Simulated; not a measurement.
# Metal on semiconductor: SiC/GaN/TiC, part 2 of 5

Wanted: barrier heights, local density of states and T(E) for SiC/GaN/TiC. The semiconductor is SiC zinc blende(111), undoped, with its far face capped by hydrogen, and the metal is TiC rock salt(111), with GaN wurtzite(0001) between them (whole bilayers). After relaxation the nearest pair at the metal is C–Ga at 2.41 Å, at a slant. The common net has a side of 3.097 Å, which strains the semiconductor by +0.0 %, the layer between by -3.8 % and the metal by +1.1 %, against typed lattice constants near PBE's. The first steps treat the bulk crystals alone.

PBE DFT, plane waves, PAW files (the session's first sound run).

So far. Step 2 (Layer spacing of the electrode, electrode SiC zinc …): Little changed from the start: no atom moved by 0.005 Å and no cell edge by 0.1 %.

### Step 4. Relaxing the interfaces

System of this step: SiC/GaN/TiC. The cell holds 20 atoms: 6 C, 3 Si, 4 N, 4 Ga, 2 Ti and 1 H. Its edges and angles: a = 3.097 Å, b = 3.097 Å, c = 38.351 Å, α = 90.0°, β = 90.0°, γ = 120.0°. Vacuum lies along c.

The bonds at the contact set its dipole, and with it the barrier heights, so the interface is relaxed first in a short slab. The dipole correction removes the field between the unlike outer faces.

Contents of input.yaml:

```yaml
crystal:
  lattice:
    - [3.097, 0.0, 0.0]
    - [-1.5485, 2.6820806755, 0.0]
    - [0.0, 0.0, 38.3514593818]
  atoms:
    - { symbol: C, position: [0.0, 0.0, 0.2085970164] }
    - { symbol: Si, position: [0.33333333, 0.66666667, 0.2250818334] }
    - { symbol: C, position: [0.33333333, 0.66666667, 0.2745362846] }
    - { symbol: Si, position: [0.66666667, 0.33333333, 0.2910211016] }
    - { symbol: C, position: [0.66666667, 0.33333333, 0.3404755528] }
    - { symbol: Si, position: [0.0, 0.0, 0.3569603698] }
    - { symbol: "N", position: [0.0, 0.0, 0.4057199224] }
    - { symbol: Ga, position: [0.33333333, 0.66666667, 0.4229749087] }
    - { symbol: "N", position: [0.33333333, 0.66666667, 0.4758621429] }
    - { symbol: Ga, position: [0.0, 0.0, 0.4931171292] }
    - { symbol: "N", position: [0.0, 0.0, 0.5460043635] }
    - { symbol: Ga, position: [0.33333333, 0.66666667, 0.5632593497] }
    - { symbol: "N", position: [0.33333333, 0.66666667, 0.616146584] }
    - { symbol: Ga, position: [0.0, 0.0, 0.6334015703] }
    - { symbol: C, position: [0.33333333, 0.66666667, 0.66208366] }
    - { symbol: Ti, position: [0.66666667, 0.33333333, 0.6944134909] }
    - { symbol: C, position: [0.0, 0.0, 0.7267433218] }
    - { symbol: Ti, position: [0.33333333, 0.66666667, 0.7590731527] }
    - { symbol: C, position: [0.66666667, 0.33333333, 0.7914029836] }
    - { symbol: H, position: [0.0, 0.0, 0.1799149266] }
kpoints:
  mp_grid: { grid: [8, 8, 1] }
scf:
  occupations: { method: fermi_dirac, width: 0.1 }
  max_iter: 150
hamiltonian:
  xc: pbe
efield:
  axis: 3
  dipole_correction: true
relax:
  f_tol: 0.04
  max_steps: 60
output:
  forces: true
```

Launch:

```sh
> dft run input.yaml --threads 8 --pin off --max-ram 16384MiB --backend cpu --events-out ev --progress --plain --runs-dir out
```

Numbers of over 12 decimals in the logs are rounded to 6 here.

Output:

```text
[...]
Crystal: 20 atoms, lattice volume = 318.563 Å³
Basis set: ecut = 420 eV, 6189 PW (Γ), exchange–correlation on 48×48×540 points (8 copies of the dense FFT grid, shifted against one another)
Bands: 87, of which v1, the nominal top of the filled ones, is band 67 counted from 1 (66 counted from 0)
Symmetry: 6 space group operations
[...]
k-points: 10 of 64 (time reversal used)
[...]
SCF iter   1: F=—  HF=-25096.198628 eV  |F-HF|=—  |Δ(HF+E_count)|=         —  Δρ=1.25e-2  dr2=1.65e1  ethr=1.77e-3  p=-0.187 e·Å  D=-1.06e-1 V/Å  ΔV_dip=4.08 eV  dr2_dipole=9.93e0  V_vac-E_F(+/−)=6.56/2.49 eV  ⟨swp⟩=7.7  Hψ=4383  notcnv=0  defer=16
efield: sawtooth ramp at fractional position 0.9357 (placed from the atoms, in the widest stretch of the axis that holds none; the zero of the levels goes with the place), width 0.1000; the density the first Hamiltonian is built on has a dipole p = -0.187 e·Å; the dipole correction subtracts the counter field D = -1.06e-1 V/Å, which shifts the + side's vacuum level by +4.08 eV against the − side's; the planar-averaged density in the ramp window peaks in size at 9.1e-5 e/Å³
[...]
SCF iter   2: F=—  HF=-25096.361389 eV  |F-HF|=—  |Δ(HF+E_count)|=   1.63e-1  Δρ=1.40e-2  dr2=3.87e1  ethr=1.77e-3  p=-0.162 e·Å  D=-9.23e-2 V/Å  ΔV_dip=3.54 eV  dr2_dipole=2.22e1  V_vac-E_F(+/−)=7.05/3.51 eV  ⟨swp⟩=3.3  Hψ=1321  notcnv=0  defer=70  recentre
[...]
SCF iter   8: F=-25095.876475 eV  HF=-25095.876535 eV  |F-HF|=5.98e-5  |Δ(HF+E_count)|=   7.93e-6  Δρ=3.34e-5  dr2=3.49e-5  ethr=3.01e-8  p=-0.212 e·Å  D=-1.20e-1 V/Å  ΔV_dip=4.61 eV  dr2_dipole=2.66e-5  V_vac-E_F(+/−)=6.74/2.13 eV  ⟨swp⟩=3.9  Hψ=3590  notcnv=0
SCF 1 converged in 8 iterations: F = -25095.876475 eV  dr2 = 3.49e-5
[...]
relax step   1: F+E_penalty+E_count = -25095.87647536 eV  Δ(F+E_penalty+E_count) = +0.000e0 eV  max|allowed force component| = 3.749e0 eV/Å  Δτ_max = 0.0000 Å  (8 SCF iters, dr2 threshold 4.00e-5 eV, accepted)
[...]
SCF iter   1: F=—  HF=-25096.504701 eV  |F-HF|=—  |Δ(HF+E_count)|=         —  Δρ=1.06e-2  dr2=1.50e0  ethr=1.17e-3  p=-0.212 e·Å  D=-1.20e-1 V/Å  ΔV_dip=4.61 eV  dr2_dipole=9.09e-1  V_vac-E_F(+/−)=6.97/2.36 eV  ⟨swp⟩=1.0  Hψ=2990  notcnv=0  defer=43
efield: sawtooth ramp at fractional position 0.9357 (handed on by an earlier solve), width 0.1000; the density the first Hamiltonian is built on has a dipole p = -0.212 e·Å; the dipole correction subtracts the counter field D = -1.20e-1 V/Å, which shifts the + side's vacuum level by +4.61 eV against the − side's; the planar-averaged density in the ramp window peaks in size at 1.1e-5 e/Å³
[...]
SCF iter   2: F=—  HF=-25096.472081 eV  |F-HF|=—  |Δ(HF+E_count)|=   3.26e-2  Δρ=5.44e-3  dr2=4.39e-1  ethr=1.13e-3  p=-0.274 e·Å  D=-1.56e-1 V/Å  ΔV_dip=5.98 eV  dr2_dipole=5.49e-2  V_vac-E_F(+/−)=6.78/0.80 eV  ⟨swp⟩=4.4  Hψ=2304  notcnv=0  defer=49
[...]
SCF iter   7: F=-25096.397555 eV  HF=-25096.397572 eV  |F-HF|=1.73e-5  |Δ(HF+E_count)|=   1.44e-5  Δρ=7.07e-5  dr2=2.83e-5  ethr=7.52e-8  p=-0.222 e·Å  D=-1.26e-1 V/Å  ΔV_dip=4.83 eV  dr2_dipole=8.43e-7  V_vac-E_F(+/−)=6.77/1.94 eV  ⟨swp⟩=4.0  Hψ=3740  notcnv=0
SCF 2 converged in 7 iterations: F = -25096.397555 eV  dr2 = 2.83e-5
relax step   2: F+E_penalty+E_count = -25096.39755451 eV  Δ(F+E_penalty+E_count) = -5.211e-1 eV  max|allowed force component| = 3.056e0 eV/Å  Δτ_max = 0.0859 Å  (7 SCF iters, dr2 threshold 1.00e-4 eV, accepted)
SCF iter   1: F=—  HF=-25097.528050 eV  |F-HF|=—  |Δ(HF+E_count)|=         —  Δρ=1.70e-2  dr2=4.97e0  ethr=3.10e-3  p=-0.222 e·Å  D=-1.26e-1 V/Å  ΔV_dip=4.83 eV  dr2_dipole=6.43e-2  V_vac-E_F(+/−)=7.23/2.41 eV  ⟨swp⟩=4.7  Hψ=2694  notcnv=0  defer=26
[...]
SCF iter   9: F=-25097.093661 eV  HF=-25097.093684 eV  |F-HF|=2.38e-5  |Δ(HF+E_count)|=   6.15e-7  Δρ=7.40e-5  dr2=3.03e-5  ethr=6.17e-8  p=-0.229 e·Å  D=-1.30e-1 V/Å  ΔV_dip=4.99 eV  dr2_dipole=1.81e-6  V_vac-E_F(+/−)=6.82/1.83 eV  ⟨swp⟩=4.0  Hψ=2477  notcnv=0
SCF 3 converged in 9 iterations: F = -25097.093661 eV  dr2 = 3.03e-5
[...]
relax step   3: F+E_penalty+E_count = -25097.09366064 eV  Δ(F+E_penalty+E_count) = -6.961e-1 eV  max|allowed force component| = 1.569e0 eV/Å  Δτ_max = 0.1931 Å  (9 SCF iters, dr2 threshold 1.00e-4 eV, accepted)
[...]
relax step   4: F+E_penalty+E_count = -25097.38694364 eV  Δ(F+E_penalty+E_count) = -2.933e-1 eV  max|allowed force component| = 6.119e-1 eV/Å  Δτ_max = 0.2000 Å  (9 SCF iters, dr2 threshold 1.00e-4 eV, accepted)
[...]
relax step   5: F+E_penalty+E_count = -25097.44398357 eV  Δ(F+E_penalty+E_count) = -5.704e-2 eV  max|allowed force component| = 4.274e-1 eV/Å  Δτ_max = 0.1012 Å  (7 SCF iters, dr2 threshold 5.70e-5 eV, accepted)
[...]
relax step   6: F+E_penalty+E_count = -25097.45357869 eV  Δ(F+E_penalty+E_count) = -9.595e-3 eV  max|allowed force component| = 7.240e-2 eV/Å  Δτ_max = 0.0271 Å  (5 SCF iters, dr2 threshold 2.78e-5 eV, accepted)
SCF iter   1: F=—  HF=-25097.454146 eV  |F-HF|=—  |Δ(HF+E_count)|=         —  Δρ=5.39e-4  dr2=1.39e-3  ethr=6.06e-5  p=-0.217 e·Å  D=-1.23e-1 V/Å  ΔV_dip=4.72 eV  dr2_dipole=2.09e-4  V_vac-E_F(+/−)=6.70/1.98 eV  ⟨swp⟩=1.8  Hψ=1156  notcnv=0  defer=75
[...]
SCF iter   7: F=-25097.453971 eV  HF=-25097.453971 eV  |F-HF|=2.13e-9  |Δ(HF+E_count)|=   1.04e-7  Δρ=2.71e-6  dr2=5.55e-8  ethr=7.52e-11  p=-0.217 e·Å  D=-1.23e-1 V/Å  ΔV_dip=4.72 eV  dr2_dipole=6.40e-9  V_vac-E_F(+/−)=6.70/1.98 eV  ⟨swp⟩=3.9  Hψ=3566  notcnv=0
SCF 7 converged in 7 iterations: F = -25097.453971 eV  dr2 = 5.55e-8
relax step   7: F+E_penalty+E_count = -25097.45397138 eV  Δ(F+E_penalty+E_count) = -3.927e-4 eV  max|allowed force component| = 1.847e-2 eV/Å  Δτ_max = 0.0062 Å  (7 SCF iters, accepted)
SCF converged after 7 iterations
Free energy (F): -25097.453971 eV
[...]
Internal energy: -25097.338986 eV  (E = F + TS)
E sigma→0 (E₀):  -25097.396479 eV
Entropy (-TS):   -0.114985 eV (-5.749 meV/atom)
Fermi energy:    6.074777 eV
Dipole field:    D = -0.123206 V/Å  (p = -0.216903 e·Å, saw-weighted, corrected)
Work function:   Φ+ = 6.7045 eV   Φ− = 1.9794 eV
Levels:          The Fermi level and band energies are counted from a zero that moves with the ramp; work functions are not
[...]
--- Forces (eV/Å), atoms counted from 1 ---
  atom   1  C     -0.00000000    -0.00000000     0.00240273
  atom   2  Si     0.00000000     0.00000000    -0.00436526
  atom   3  C     -0.00000000    -0.00000000     0.00080055
  atom   4  Si     0.00000000     0.00000000    -0.00176308
  atom   5  C     -0.00000000    -0.00000000     0.00411365
  atom   6  Si     0.00000000     0.00000000    -0.00206395
  atom   7  N     -0.00000000    -0.00000000     0.00782670
  atom   8  Ga     0.00000000     0.00000000    -0.01574120
  atom   9  N      0.00000000     0.00000000     0.01497670
  atom  10  Ga    -0.00000000    -0.00000000    -0.01847184
  atom  11  N      0.00000000    -0.00000000     0.00394741
  atom  12  Ga     0.00000000     0.00000000     0.01099381
  atom  13  N      0.00000000     0.00000000    -0.00512658
  atom  14  Ga    -0.00000000    -0.00000000     0.00536882
  atom  15  C      0.00000000     0.00000000    -0.00115059
  atom  16  Ti     0.00000000     0.00000000    -0.00100807
  atom  17  C      0.00000000    -0.00000000     0.00266754
  atom  18  Ti    -0.00000000    -0.00000000    -0.00245729
  atom  19  C     -0.00000000    -0.00000000    -0.00059677
  atom  20  H      0.00000000     0.00000000    -0.00046014
  max |Σ_I F_I| component: 1.07e-4 eV/Å
--- Relaxed structure (7 steps of the walk, 7 accepted, 0 SCFs on fresh bases) ---
  F+E_penalty+E_count = -25097.45397138 eV   max|allowed force component| = 1.847e-2 eV/Å
  atoms:
    - { symbol: C, position: [3.700743422310363e-17, -4.2188475233540944e-17, 0.207132] }
    - { symbol: Si, position: [0.333333, 0.666667, 0.222628] }
    - { symbol: C, position: [0.333333, 0.666667, 0.272113] }
    - { symbol: Si, position: [0.666667, 0.333333, 0.288299] }
    - { symbol: C, position: [0.666667, 0.333333, 0.338105] }
    - { symbol: Si, position: [3.7007434223103615e-17, -4.218847523354095e-17, 0.353666] }
    - { symbol: N, position: [3.70074342231036e-17, -4.218847523354096e-17, 0.400244] }
    - { symbol: Ga, position: [0.333333, 0.666667, 0.420620] }
    - { symbol: N, position: [0.333333, 0.666667, 0.470165] }
    - { symbol: Ga, position: [3.70074342231036e-17, -4.218847523354097e-17, 0.490391] }
    - { symbol: N, position: [3.7007434223103596e-17, -4.218847523354098e-17, 0.539999] }
    - { symbol: Ga, position: [0.333333, 0.666667, 0.560206] }
    - { symbol: N, position: [0.333333, 0.666667, 0.609953] }
    - { symbol: Ga, position: [3.700743422310359e-17, -4.2188475233541e-17, 0.633026] }
    - { symbol: C, position: [0.333333, 0.666667, 0.675168] }
    - { symbol: Ti, position: [0.666667, 0.333333, 0.702867] }
    - { symbol: C, position: [3.7007434223103565e-17, -4.2188475233541037e-17, 0.737298] }
    - { symbol: Ti, position: [0.333333, 0.666667, 0.769127] }
    - { symbol: C, position: [0.666667, 0.333333, 0.797489] }
    - { symbol: H, position: [3.7007434223103615e-17, -4.218847523354095e-17, 0.178293] }
```

The job ended after 29 s (8 threads of Arm Neoverse V1, shared host; peak memory 1.4 GiB).

This run has no spin polarisation although its electron count is odd.

Step by step:

```
step  energy less that of the first step (eV)  largest force component (eV/Å)
   1                                   0.0000                          3.7490
   2                                  -0.5211                          3.0558
   3                                  -1.2172                          1.5686
   4                                  -1.5105                          0.6119
   5                                  -1.5675                          0.4274
   6                                  -1.5771                          0.0724
   7                                  -1.5775                          0.0185
```

Forces are held to the 6 operations that the run works with; a distortion that breaks them can't arise in this run.

The atoms that moved most (Å):

```
atom     dx     dy      dz  length
 C15  0.000  0.000   0.502   0.502
 C17  0.000  0.000   0.405   0.405
Ti18  0.000  0.000   0.386   0.386
Ti16  0.000  0.000   0.324   0.324
 N13  0.000  0.000  -0.238   0.238
 C19  0.000  0.000   0.233   0.233
 N11  0.000  0.000  -0.230   0.230
  N9  0.000  0.000  -0.218   0.218
```

Final coordinates:

```cif
data_structure
_symmetry_space_group_name_H-M 'P 1'
_symmetry_Int_Tables_number 1
_cell_length_a 3.0970
_cell_length_b 3.0970
_cell_length_c 38.3515
_cell_angle_alpha 90.000
_cell_angle_beta 90.000
_cell_angle_gamma 120.000
_cell_volume 318.56
loop_
_atom_site_label
_atom_site_type_symbol
_atom_site_fract_x
_atom_site_fract_y
_atom_site_fract_z
_atom_site_occupancy
C1 C 0.00000 0.00000 0.20713 1
Si2 Si 0.33333 0.66667 0.22263 1
C3 C 0.33333 0.66667 0.27211 1
Si4 Si 0.66667 0.33333 0.28830 1
C5 C 0.66667 0.33333 0.33810 1
Si6 Si 0.00000 0.00000 0.35367 1
N7 N 0.00000 0.00000 0.40024 1
Ga8 Ga 0.33333 0.66667 0.42062 1
N9 N 0.33333 0.66667 0.47017 1
Ga10 Ga 0.00000 0.00000 0.49039 1
N11 N 0.00000 0.00000 0.54000 1
Ga12 Ga 0.33333 0.66667 0.56021 1
N13 N 0.33333 0.66667 0.60995 1
Ga14 Ga 0.00000 0.00000 0.63303 1
C15 C 0.33333 0.66667 0.67517 1
Ti16 Ti 0.66667 0.33333 0.70287 1
C17 C 0.00000 0.00000 0.73730 1
Ti18 Ti 0.33333 0.66667 0.76913 1
C19 C 0.66667 0.33333 0.79749 1
H20 H 0.00000 0.00000 0.17829 1
```

Numbers from this step:

```
free energy               : -25097.4540 eV
Fermi energy              : 6.075 eV
work function, upper face : 6.705 eV
work function, lower face : 1.979 eV
dipole moment             : -0.2169 e·Å
dipole field              : -0.1232 V/Å
```

The largest force component on a free atom ends at 0.018 eV/Å. The work functions of the outer faces are 1.98 and 6.70 eV.

[end of part 2 of 5]

[Logs are printed without paths, hosts, clocks, repeated set-up lines and the standing remarks that a program may print on its own settings, such as how far it seeks lower states.]

[Hosts, paths, dates, database ids (printed as entryN), source tags and the programs' standing remarks are cut or masked in the printed files.]
